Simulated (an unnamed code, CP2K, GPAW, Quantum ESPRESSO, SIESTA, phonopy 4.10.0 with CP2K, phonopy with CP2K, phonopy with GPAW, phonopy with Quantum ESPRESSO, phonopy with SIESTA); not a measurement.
# ZrTe3Pb (Pm-3m): zone-centre modes from displaced atoms, part 2 of 2

Aim: the zone-centre modes of ZrTe3Pb (Pm-3m) from the forces on displaced atoms, in more than one program.

Quantum ESPRESSO 7.5; DFT PBEsol, scalar-relativistic, plane waves, PseudoDojo norm-conserving pseudopotentials (first level; the others are named where they enter).

So far, highest optical zone-centre mode (no LO-TO term) (cm⁻¹): step 5 (force constants by phonopy, Quantum ESPRESSO PBEsol (own cell)) 213; step 8 (force constants by phonopy, SIESTA PBEsol DZP (own cell)) 242; step 11 (from forces to phonons, GPAW LDA dzp) 215.

The structure was built from a prototype and need not be the compound's stable phase.

### 13. Displaced cells, CP2K GFN1-xTB

Extended tight binding keeps a minimal basis and fitted matrix elements, to save cost against DFT; its parameters were fitted to molecules.

This step: GFN1-xTB tight binding, periodic (CP2K 2026.2).

File forces.py:

```python
import os
import numpy as np
from ase.io import read, write
from ase.calculators.cp2k import CP2K
from glob import glob

INP = '''&FORCE_EVAL
 &DFT
  &QS
   METHOD xTB
   EPS_DEFAULT 1E-12
   &XTB
    GFN_TYPE 1
    DO_EWALD T
    CHECK_ATOMIC_CHARGES F
   &END
  &END
  &POISSON
   &EWALD
    EWALD_TYPE SPME
    ALPHA 1.0
    GMAX 75
   &END
  &END
  &KPOINTS
   SCHEME MONKHORST-PACK 6 6 6
   GAMMA_CENTERED T
  &END
  &SCF
   EPS_SCF 1E-6
   SCF_GUESS ATOMIC
   ADDED_MOS 10
   &DIAGONALIZATION
   &END
   &MIXING
    METHOD BROYDEN_MIXING
    ALPHA 0.2
    NBUFFER 10
   &END
   &SMEAR
    METHOD FERMI_DIRAC
    ELECTRONIC_TEMPERATURE 1160
   &END
  &END
 &END
&END'''

def calculator(label):
    return CP2K(command='mpirun -n 4 cp2k.psmp -s', label=label, xc=None, basis_set=None, basis_set_file=None, potential_file=None,
                pseudo_potential=None, cutoff=None, max_scf=200, poisson_solver=None, stress_tensor=False, print_level='MEDIUM', inp=INP)

forces = []
for name in sorted(glob('POSCAR-*')):
    atoms = read(name, format='vasp')
    atoms.calc = calculator(name.replace('POSCAR', 'disp'))
    forces.append(atoms.get_forces())
    print(name, 'energy', round(atoms.get_potential_energy(), 6), 'eV  largest force', round(float(abs(forces[-1]).max()), 5), 'eV/A', flush=True)
    atoms.calc.close()
np.save('forces.npy', np.array(forces))
```

File POSCAR:

```
Pb Zr Te
 1.0000000000000000
     5.5383054999999999    0.0000000000000000    0.0000000000000000
     0.0000000000000000    5.5383054999999999    0.0000000000000000
     0.0000000000000000    0.0000000000000000    5.5383054999999999
 Pb  Zr  Te 
   1   1   3
Direct
  0.0000000000000000  0.0000000000000000  0.0000000000000000
  0.5000000000000000  0.5000000000000000  0.5000000000000000
  0.5000000000000000  0.5000000000000000  0.0000000000000000
  0.5000000000000000  0.0000000000000000  0.5000000000000000
  0.0000000000000000  0.5000000000000000  0.5000000000000000
```

File displace.py:

```python
import phonopy
from phonopy.interface.calculator import read_crystal_structure, write_supercells_with_displacements

cell, info = read_crystal_structure('POSCAR', interface_mode='vasp')
ph = phonopy.Phonopy(cell, supercell_matrix=[1, 1, 1], primitive_matrix='P')
ph.generate_displacements(distance=0.03)
write_supercells_with_displacements('vasp', ph.supercell, ph.supercells_with_displacements)
ph.save('phonopy_disp.yaml')
print(len(ph.supercells_with_displacements), 'displaced supercells of', len(ph.supercell), 'atoms')
```

Started as:

```
> python displace.py
> python forces.py
```

Worked out from the results:

- net force left over, by displaced cell: 0, 0, 0 eV/Å

The largest force components lie between 0.21 and 0.55 eV/Å.

### 14. From forces to phonons, CP2K GFN1-xTB

File phonons.py:

```python
import numpy as np
import phonopy

ph = phonopy.load('phonopy_disp.yaml', produce_fc=False, is_nac=False)
f = np.load('forces.npy')
ph.forces = f - f.mean(axis=1, keepdims=True)
ph.produce_force_constants()
ph.symmetrize_force_constants()
ph.run_qpoints([[0, 0, 0]])
print('THz', np.round(ph.qpoints.frequencies[0], 3))
ph.set_irreps([0, 0, 0], degeneracy_tolerance=0.05)
ph.show_irreps()
```

Started as:

```
> python phonons.py
```

Worked out from the results:

```
highest optical zone-centre mode (no LO-TO term) : 305.7 cm⁻¹
lowest optical zone-centre mode                  : -134.8 cm⁻¹
```

No LO-TO term; unit eigenvectors of the mass-weighted matrix. Modes at Γ, with each element's share of the kinetic energy (negative means imaginary):

| mode | frequency (cm⁻¹) | symmetry | Pb % | Zr % | Te % |
| --- | --- | --- | --- | --- | --- |
| 1 | -134.8 | T1u | 51 | 1 | 48 |
| 2 | -134.8 | T1u | 51 | 1 | 48 |
| 3 | -134.8 | T1u | 51 | 1 | 48 |
| 4 | -100.9 | T2u | 0 | 0 | 100 |
| 5 | -100.9 | T2u | 0 | 0 | 100 |
| 6 | -100.9 | T2u | 0 | 0 | 100 |
| 7 | 0.0 | T1u | 30 | 13 | 56 |
| 8 | 0.0 | T1u | 30 | 13 | 56 |
| 9 | 0.0 | T1u | 30 | 13 | 56 |
| 10 | 34.5 | T1u | 18 | 36 | 45 |
| 11 | 34.5 | T1u | 18 | 36 | 45 |
| 12 | 34.5 | T1u | 18 | 36 | 45 |
| 13 | 305.7 | T1u | 0 | 50 | 50 |
| 14 | 305.7 | T1u | 0 | 50 | 50 |
| 15 | 305.7 | T1u | 0 | 50 | 50 |

The highest optical mode goes from 213 cm⁻¹ in the first level to 306 cm⁻¹ in the same cell, which was relaxed with PBEsol and not with GFN1-xTB.

### 15. Side by side: Quantum ESPRESSO PBEsol PseudoDojo 68 (own cell) and CP2K GFN1-xTB

Worked out from the results:

| Quantity | Value |
| --- | --- |
| root-mean-square difference | 67.98 cm⁻¹ |
| largest difference | 92.52 cm⁻¹ |

Optical modes, paired by symmetry label. Frequencies side by side, by row:

| q (reciprocal lattice) | mode | Quantum ESPRESSO PBEsol PseudoDojo 68 (own cell) (cm⁻¹) | CP2K GFN1-xTB (cm⁻¹) |
| --- | --- | --- | --- |
| 0 0 0 | 1 | -73.94 | -134.8 |
| 0 0 0 | 2 | -73.94 | -134.8 |
| 0 0 0 | 3 | -73.94 | -134.8 |
| 0 0 0 | 4 | -63 | -100.9 |
| 0 0 0 | 5 | -63 | -100.9 |
| 0 0 0 | 6 | -63 | -100.9 |
| 0 0 0 | 7 | -34.67 | 34.46 |
| 0 0 0 | 8 | -34.67 | 34.46 |
| 0 0 0 | 9 | -34.67 | 34.46 |
| 0 0 0 | 13 | 213.2 | 305.7 |
| 0 0 0 | 14 | 213.2 | 305.7 |
| 0 0 0 | 15 | 213.2 | 305.7 |

The largest difference on the solved modes is 92.5 cm⁻¹, 43 % of the first level's highest frequency, on a mode that goes from 213 to 306 cm⁻¹.

### 16. The ladder

Results are set side by side.

Optical modes at the zone centre, no LO-TO term. Levels:

| level | volume (Å³/atom) | highest (cm⁻¹) | median (cm⁻¹) | lowest optical (cm⁻¹) | imaginary modes |
| --- | --- | --- | --- | --- | --- |
| Quantum ESPRESSO PBEsol PseudoDojo 68 (own cell) | 33.98 | 213.2 | -48.8 | -73.9 | 9 |
| SIESTA PBEsol DZP (own cell) | 32.7 | 242.2 | -51 | -78.4 | 9 |
| GPAW LDA dzp | 33.98 | 215.3 | -37.6 | -76.7 | 9 |
| CP2K GFN1-xTB | 33.98 | 305.7 | -33.2 | -134.8 | 6 |

The highest mode spans 213.2 to 305.7 cm⁻¹ over the rows.

### 17. Outcome

```
space group after relaxation                                                      : Pm-3m
highest and lowest optical mode, Quantum ESPRESSO PBEsol PseudoDojo 68 (own cell) : 213 and -74 cm⁻¹
highest and lowest optical mode, SIESTA PBEsol DZP (own cell)                     : 242 and -78 cm⁻¹
highest and lowest optical mode, GPAW LDA dzp                                     : 215 and -77 cm⁻¹
highest and lowest optical mode, CP2K GFN1-xTB                                    : 306 and -135 cm⁻¹
highest optical zone-centre mode (no LO-TO term) (first level)                    : 213.2 cm⁻¹
```

In words: With Quantum ESPRESSO PBEsol the optical modes of ZrTe3Pb at the zone centre run from 74i to 213 cm⁻¹, so the structure is a saddle point at this level. In the first level's cell, GPAW LDA dzp misses Quantum ESPRESSO PBEsol PseudoDojo 68 by 3.9 %, and CP2K GFN1-xTB, the farthest, misses it by 32 % of its highest frequency (root mean square). Each in its own relaxed cell, SIESTA PBEsol DZP misses Quantum ESPRESSO PBEsol PseudoDojo 68 by 7.1 % of its highest frequency (root mean square). Of the further levels SIESTA PBEsol DZP (own cell) and GPAW LDA dzp stand closest, 7.8 % apart by the same measure. Imaginary modes count as negative numbers here; near zero a small change of the force constants moves a frequency far, so these shares overstate differences in soft modes and another measure could rank the levels otherwise. The forces of GPAW LDA dzp don't sum to zero, a ripple of the grid, which takes part in the differences above. Every level has imaginary modes at the zone centre, so this structure is a saddle point. Fitted and semiempirical models are trusted only near the systems that they were fitted to. These are harmonic frequencies at zero temperature: anharmonic shifts and linewidths and thermal expansion are left out. Spin-orbit coupling is left out, which can matter for the heavy elements here. In a metal the frequencies hang on the k mesh and the smearing, most of all near Kohn anomalies. The unnamed code's run uses PAW files made for PBE under another functional. The structure is a hypothetical one, built on a prototype. The electrons are smeared by 0.0999611 and 0.1 eV in the forces, which acts like an electron temperature; in a metal or semimetal, modes can move by several per cent with it and with the k mesh.

[Host names and launcher messages were left out of these logs when they were recorded.]

[Logs are printed without paths, hosts, clocks, repeated set-up lines and the standing remarks that a program may print on its own settings, such as how far it seeks lower states.]

[Hosts, paths, dates, database ids (printed as entryN), source tags and the programs' standing remarks are cut or masked in the printed files.]
